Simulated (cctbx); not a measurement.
# ScPd3N2 with cctbx, script by script

Library: cctbx 2025.11. The data are simulated by the first script.

## 1. Simulate the data

run.py:

```python
from cctbx import adptbx, crystal, miller, sgtbx, xray
from cctbx.array_family import flex
from iotbx.shelx import hklf
from scitbx import matrix
import scitbx.random

cs = crystal.symmetry(unit_cell=(5.198, 5.198, 3.258, 90, 90, 120), space_group_symbol='Hall: -P 6 2')  # P6/mmm
atoms = [  # label, site, U (iso, or U11 U22 U33 U12 U13 U23 in A^2), occupancy
    ("Pd1", (0, 0.5, 0.5), (0.0043, 0.0048, 0.0043, 0.0022, 0.0000, 0.0000), 1),
    ("Sc1", (0, 0, 0), (0.0076, 0.0076, 0.0060, 0.0038, -0.0000, -0.0000), 1),
    ("N1", (2/3, 1/3, 0), (0.0090, 0.0090, 0.0063, 0.0045, 0.0000, 0.0000), 1),
]
xs = xray.structure(crystal_symmetry=cs)
for label, site, u, occ in atoms:
    u = adptbx.u_cif_as_u_star(cs.unit_cell(), u) if isinstance(u, tuple) else u
    xs.add_scatterer(xray.scatterer(label, site=site, u=u, occupancy=occ))
xs.set_inelastic_form_factors(1.54184, "sasaki")
xs.show_summary()
p1 = xs.expand_to_p1()
ms = miller.build_set(p1, anomalous_flag=True, d_min=0.83)
flex.set_random_seed(947662)
scitbx.random.set_random_seed(947662)
ms = ms.select(flex.random_double(ms.size()) < 0.95)
i = ms.structure_factors_from_scatterers(p1, algorithm="direct").f_calc().as_intensity_array().data()
i = i / flex.sqrt(1 + 0.3 * i / flex.max(i))  # extinction
i = i * 70000 / flex.max(i)
sig = flex.sqrt(i + flex.pow2(0.015 * i) + 2 ** 2)
noise = scitbx.random.variate(scitbx.random.normal_distribution())(i.size())
data = ms.array(data=i + sig * noise, sigmas=sig).set_observation_type_xray_intensity()
with open("data.hkl", "w") as f:
    data.export_as_shelx_hklf(f)
print("reflections written:", data.size(), " <I/sigma> = %.1f" % flex.mean(data.data() / data.sigmas()))
for h, a, b in list(data.sort("data"))[:12]:
    print("%4d%4d%4d %9.1f %7.1f" % (h + (a, b)))
```

```console
$ python run.py
```

```text
Number of scatterers: 3
At special positions: 3
Unit cell: (5.198, 5.198, 3.258, 90, 90, 120)
Space group: P 6/m m m (No. 191)
reflections written: 522  <I/sigma> = 45.9
   0   2   0   71751.6  1082.8
   2   0   0   70795.2  1082.8
   0  -2   0   70337.1  1082.8
   2  -2   0   69574.6  1082.8
  -2   2   0   69229.3  1082.8
  -2   0   0   68645.4  1082.8
   0   0   2   62418.6   966.9
   0   0  -2   62257.0   966.9
  -2  -2   0   47411.4   737.1
   4  -2   0   47246.2   737.1
   2   2   0   46779.4   737.1
   2  -4   0   46774.7   737.1
```

It took 0.28 s on 1 thread of Arm Neoverse V2, on a shared host, peak memory 0.07 GiB.

## 2. Symmetry

run.py:

```python
from cctbx import crystal, sgtbx, statistics
from cctbx.array_family import flex
from iotbx.shelx import hklf

p1 = crystal.symmetry(unit_cell=(5.198, 5.198, 3.258, 90, 90, 120), space_group_symbol="P 1")
raw = hklf.reader(file_name="data.hkl").as_miller_arrays(crystal_symmetry=p1, anomalous=True)[0]
print(raw.size(), "reflections to d = %.3f A" % raw.d_min())
isig = raw.data() / raw.sigmas()
print("centring   violations  <I/sigma> of those")
best = "P"
for c in "ABCIRF":
    a = raw.customized_copy(space_group_info=sgtbx.space_group_info("Hall: %s 1" % c)).sys_absent_flags().data()
    m = flex.mean(isig.select(a))
    print("%5s %10d of %5d %8.1f" % (c, (isig.select(a) > 4).count(True), a.count(True), m))
    if (isig.select(a) > 4).count(True) < 0.01 * a.count(True):
        best = c
raw = raw.select(~raw.customized_copy(space_group_info=sgtbx.space_group_info("Hall: %s 1" % best)).sys_absent_flags().data())
isig = raw.data() / raw.sigmas()
rows = []
for s in sgtbx.space_group_symbol_iterator():
    g = sgtbx.space_group(s)
    if g.conventional_centring_type_symbol() != best or not g.is_compatible_unit_cell(p1.unit_cell(), 1e-3, 0.02):
        continue
    rows.append((s, g))
print("Laue class    unique    Rint  (classes that these axes allow; Friedel mates merged)")
rint = {}
for s, g in rows:
    laue = g.build_derived_patterson_group()
    key = laue.type().hall_symbol()
    if key not in rint:
        m = raw.customized_copy(space_group_info=laue.info(), anomalous_flag=False).merge_equivalents()
        rint[key] = m.r_int()
        print("%-14s %6d %7.3f" % (laue.type().lookup_symbol(), m.array().size(), m.r_int()))
floor = min(rint.values())
good = [(s, g) for s, g in rows if rint[g.build_derived_patterson_group().type().hall_symbol()] < 2 * floor + 0.03]
top = max(g.build_derived_patterson_group().order_z() for s, g in good)
print("space group    extra absences  I>4sigma  <I/sigma>")
for s, g in good:
    laue = g.build_derived_patterson_group()
    if laue.order_z() != top:
        continue
    a = raw.customized_copy(space_group_info=g.info()).sys_absent_flags().data()
    a &= ~raw.customized_copy(space_group_info=laue.info()).sys_absent_flags().data()
    bad = (isig.select(a) > 4).count(True)
    if bad <= 0.03 * a.count(True):
        print("%-16s %8d %10d %9s  %s" % (s.universal_hermann_mauguin(), a.count(True), bad, "%.1f" % flex.mean(isig.select(a)) if a.count(True) else "-", "centric" if g.is_centric() else "acentric"))
laue = max(good, key=lambda t: t[1].build_derived_patterson_group().order_z())[1].build_derived_patterson_group()
f = raw.customized_copy(space_group_info=laue.info(), anomalous_flag=False).merge_equivalents().array().eliminate_sys_absent().f_sq_as_f()
f.set_observation_type_xray_amplitude()
bins = max(3, min(8, f.size() // 12))
f.setup_binner(n_bins=bins)
w = statistics.wilson_plot(f, {e: n / laue.order_z() for e, n in {'Pd': 3.0, 'Sc': 1.0, 'N': 2.0}.items()}, e_statistics=True)
print("Wilson B = %.2f A^2   <|E^2-1|> = %.3f (0.968 centric, 0.736 acentric)   E^2>4: %.1f %%" % (w.wilson_b, w.mean_e_sq_minus_1, w.percent_e_sq_gt_2))
print("shell (A)         n   <I/sigma>")
m = raw.customized_copy(space_group_info=laue.info(), anomalous_flag=False).merge_equivalents().array().eliminate_sys_absent()
for b in m.setup_binner(n_bins=bins).range_used():
    sel = m.binner().selection(b)
    print("%5.2f - %4.2f %6d %8.1f" % (min(m.binner().bin_d_range(b)[0] if m.binner().bin_d_range(b)[0] > 0 else 99, 99), m.binner().bin_d_range(b)[1], sel.count(True), flex.mean((m.data() / m.sigmas()).select(sel))))
```

```console
$ python run.py
```

```text
522 reflections to d = 0.833 A
centring   violations  <I/sigma> of those
    A        257 of   257     43.2
    B        258 of   258     43.0
    C        265 of   265     40.9
    I        258 of   258     43.0
    R        348 of   348     46.3
    F        390 of   390     42.3
Laue class    unique    Rint  (classes that these axes allow; Friedel mates merged)
P -1              278   0.011
P 1 1 2/m         168   0.012
P -3               95   0.012
P -3 1 m           60   0.013
P -3 m 1           65   0.013
P 6/m              58   0.013
P 6/m m m          44   0.013
space group    extra absences  I>4sigma  <I/sigma>
P 6 2 2                 0          0         -  acentric
P 6 m m                 0          0         -  acentric
P -6 m 2                0          0         -  acentric
P -6 2 m                0          0         -  acentric
P 6/m m m               0          0         -  centric
Wilson B = 0.65 A^2   <|E^2-1|> = 0.658 (0.968 centric, 0.736 acentric)   E^2>4: 0.0 %
shell (A)         n   <I/sigma>
 4.50 - 1.20     18    136.7
 1.20 - 0.95     14    154.2
 0.95 - 0.83     12    152.6
```

Time: 0.3 s.

## 3. Patterson map

run.py:

```python
from cctbx import crystal, maptbx
from iotbx.shelx import hklf

cs = crystal.symmetry(unit_cell=(5.198, 5.198, 3.258, 90, 90, 120), space_group_symbol='Hall: -P 6 2')  # P6/mmm
raw = hklf.reader(file_name="data.hkl").as_miller_arrays(crystal_symmetry=cs, anomalous=True)[0]
merged = raw.eliminate_sys_absent().merge_equivalents()
fo2 = merged.array().set_observation_type_xray_intensity()
f = fo2.average_bijvoet_mates().f_sq_as_f()
pm = f.patterson_map(symmetry_flags=maptbx.use_space_group_symmetry, sharpening=False, resolution_factor=0.25)
peaks = pm.peak_search(parameters=maptbx.peak_search_parameters(min_distance_sym_equiv=0.4, max_clusters=14)).all()
top = peaks.heights()[0]
print("Patterson group", f.patterson_symmetry().space_group_info())
print("      u       v       w   height  length (A)")
for x, h in zip(peaks.sites(), peaks.heights()):
    y = [t - round(t) for t in x]
    print("%7.3f %7.3f %7.3f %8.1f %8.2f" % (x + (1000 * h / top, cs.unit_cell().length(y))))
```

```console
$ python run.py
```

```text
Patterson group P 6/m m m
      u       v       w   height  length (A)
  0.000   0.000   0.000   1000.0     0.00
  0.000   0.500   0.000    590.2     2.60
  0.000   0.500   0.500    232.5     3.07
  0.333   0.667   0.000     33.0     3.00
  0.000   0.000   0.369     31.7     1.20
  0.107   0.398   0.299     18.6     2.09
  0.100   0.199   0.274     17.1     1.27
  0.206   0.603   0.264     16.9     2.89
  0.089   0.311   0.500     16.3     2.18
  0.000   0.241   0.101     10.4     1.30
  0.218   0.435   0.000      9.9     1.96
  0.120   0.240   0.500      9.5     1.95
  0.249   0.498   0.500      0.2     2.77
  0.160   0.440   0.200     -1.9     2.11
```

Time: 0.28 s.

## 4. Charge flipping

run.py:

```python
import itertools
from cctbx import crystal, maptbx
from cctbx.array_family import flex
from iotbx.shelx import hklf
from smtbx.ab_initio import charge_flipping as cf

cs = crystal.symmetry(unit_cell=(5.198, 5.198, 3.258, 90, 90, 120), space_group_symbol='Hall: -P 6 2')  # P6/mmm
raw = hklf.reader(file_name="data.hkl").as_miller_arrays(crystal_symmetry=cs, anomalous=True)[0]
merged = raw.eliminate_sys_absent().merge_equivalents()
fo2 = merged.array().set_observation_type_xray_intensity()
f = fo2.average_bijvoet_mates().f_sq_as_f().resolution_filter(d_min=0.9)
p1 = f.expand_to_p1()
p1.setup_binner_counting_sorted(reflections_per_bin=max(40, p1.size() // 12))
work = p1.array(data=p1.data() / p1.amplitude_quasi_normalisations().data())
flex.set_random_seed(74236)
it = cf.weak_reflection_improved_iterator(delta=None, weak_reflection_fraction=0.3)
it.start(work, phases=flex.random_double(p1.size()) * 6.2832, f_000=0)
it.delta = 4 * it.rho_map.sigma()
print("cycle      R  skewness")
for n, st in enumerate(itertools.islice(it, 100)):
    if n % 8 == 0:
        print("%5d %6.3f %8.2f" % (n, st.r1_factor(), st.rho_map.skewness()))
rho = p1.phase_transfer(it.f_calc).fft_map().apply_volume_scaling()
polish = cf.low_density_elimination_iterator(constant_rho_c=rho.sigma())
polish.start(f_obs=p1, phases=it.f_calc, f_000=0)
for _ in range(8):
    next(polish)
print("origin shift          correlation  skewness")
maps = []
for fc, shift, cc in itertools.islice(cf.f_calc_symmetrisations(f, polish.f_calc, 0), 4):
    m = f.phase_transfer(fc).fft_map(symmetry_flags=maptbx.use_space_group_symmetry, resolution_factor=0.25).apply_sigma_scaling()
    maps.append((m.skewness(), cc, m))
    print("%6.3f %6.3f %6.3f %10.3f %9.2f" % (tuple(shift) + (cc, m.skewness())))
skew, cc, m = max((t for t in maps if t[1] > maps[0][1] - 0.04), key=lambda t: t[0])
print("taken: symmetry correlation %.3f, skewness %.2f" % (cc, skew))
peaks = m.peak_search(parameters=maptbx.peak_search_parameters(min_distance_sym_equiv=0.9, max_clusters=8)).all()
sps = cs.special_position_settings(min_distance_sym_equiv=0.5)
print("peak      x       y       z  mult  height/sigma")
for k, (x, h) in enumerate(zip(peaks.sites(), peaks.heights())):
    ss = sps.site_symmetry(x)
    print("Q%-3d %7.4f %7.4f %7.4f %4d %8.1f" % ((k + 1,) + tuple(t % 1 for t in ss.exact_site()) + (ss.multiplicity(), h)))
```

```console
$ python run.py
```

```text
cycle      R  skewness
    0  0.000     0.06
    8  0.000     0.06
   16  0.000     0.06
   24  0.000     0.06
   32  0.000     0.06
   40  0.000     0.06
   48  0.000     0.06
   56  0.000     0.06
   64  0.000     0.06
   72  0.000     0.06
   80  0.000     0.06
   88  0.000     0.06
   96  0.000     0.06
origin shift          correlation  skewness
 0.770  0.137  0.006      0.814      4.19
 0.669  0.418  0.412      0.843      1.21
 0.269  0.635  0.005      0.810      5.51
 0.270  0.136  0.005      0.808      3.51
taken: symmetry correlation 0.810, skewness 5.51
peak      x       y       z  mult  height/sigma
Q1    0.0000  0.0000  0.0000    1     15.6
Q2    0.0000  0.5000  0.0000    3      6.2
Q3    0.0000  0.5000  0.5000    3      2.6
Q4    0.3333  0.6667  0.1450    4      1.3
Q5    0.3333  0.6667  0.5000    2      1.0
Q6    0.0000  0.2452  0.0000    6      0.9
Q7    0.2399  0.4799  0.0000    6      0.5
Q8    0.0000  0.0000  0.3580    2      0.3
```

Time: 0.38 s.

This run holds a fault made on purpose: flipping threshold far too high.

## 5. Charge flipping

run.py, as its changes from the last script of this kind:

```diff
@@ -18 +18 @@
-it.delta = 4 * it.rho_map.sigma()
+it.delta = 0.9 * it.rho_map.sigma()
```

```console
$ python run.py
```

```text
cycle      R  skewness
    0  0.516     0.35
    8  0.350     2.92
   16  0.290     3.47
   24  0.301     3.28
   32  0.296     3.45
   40  0.292     3.20
   48  0.311     3.20
   56  0.296     3.38
   64  0.296     3.31
   72  0.307     3.19
   80  0.299     3.34
   88  0.321     3.35
   96  0.305     3.42
origin shift          correlation  skewness
 0.248  0.554  0.401      0.975      5.55
 0.250  0.056  0.397      0.968      5.97
 0.749  0.554  0.400      0.961      3.17
 0.744  0.044  0.112      0.835      1.61
taken: symmetry correlation 0.968, skewness 5.97
peak      x       y       z  mult  height/sigma
Q1    0.0000  0.0000  0.0000    1     15.7
Q2    0.0000  0.5000  0.0000    3      6.1
Q3    0.0000  0.5000  0.5000    3      2.3
Q4    0.1872  0.3745  0.5000    6      1.3
Q5    0.0000  0.0000  0.3354    2      1.0
Q6    0.0000  0.2440  0.0000    6      0.9
Q7    0.2483  0.4967  0.0000    6      0.6
Q8    0.0000  0.3559  0.2808   12      0.4
```

Time: 0.38 s.

## 6. Charge flipping

run.py, as its changes from the last script of this kind:

```diff
@@ -13,3 +13,2 @@
-p1.setup_binner_counting_sorted(reflections_per_bin=max(40, p1.size() // 12))
-work = p1.array(data=p1.data() / p1.amplitude_quasi_normalisations().data())
-flex.set_random_seed(74236)
+work = p1
+flex.set_random_seed(74237)
@@ -20,2 +19,2 @@
-for n, st in enumerate(itertools.islice(it, 100)):
-    if n % 8 == 0:
+for n, st in enumerate(itertools.islice(it, 200)):
+    if n % 16 == 0:
```

```console
$ python run.py
```

```text
cycle      R  skewness
    0  0.433     0.78
   16  0.351     3.60
   32  0.332     3.30
   48  0.311     3.10
   64  0.315     3.09
   80  0.325     3.36
   96  0.335     3.31
  112  0.347     3.33
  128  0.316     3.13
  144  0.330     3.32
  160  0.327     3.44
  176  0.330     3.36
  192  0.324     3.23
origin shift          correlation  skewness
-0.002  0.404  0.048      0.964      7.02
 0.497  0.404  0.049      0.956      3.95
-0.002  0.903  0.046      0.955      4.92
 0.501  0.409  0.355      0.871      1.68
taken: symmetry correlation 0.964, skewness 7.02
peak      x       y       z  mult  height/sigma
Q1    0.0000  0.0000  0.0000    1     17.6
Q2    0.0000  0.5000  0.0000    3      5.5
Q3    0.0000  0.5000  0.5000    3      2.5
Q4    0.1731  0.3461  0.5000    6      0.8
Q5    0.0000  0.2478  0.0000    6      0.8
Q6    0.0000  0.0000  0.3399    2      0.6
Q7    0.2443  0.4886  0.0000    6      0.6
Q8    0.1250  0.2500  0.2000   12      0.2
```

Run time: 0.38 s on 1 thread of Arm Neoverse V2, on a shared host, peak memory 0.07 GiB.

[Logs are printed without paths, hosts, clocks, repeated set-up lines and the standing remarks that a program may print on its own settings, such as how far it seeks lower states.]
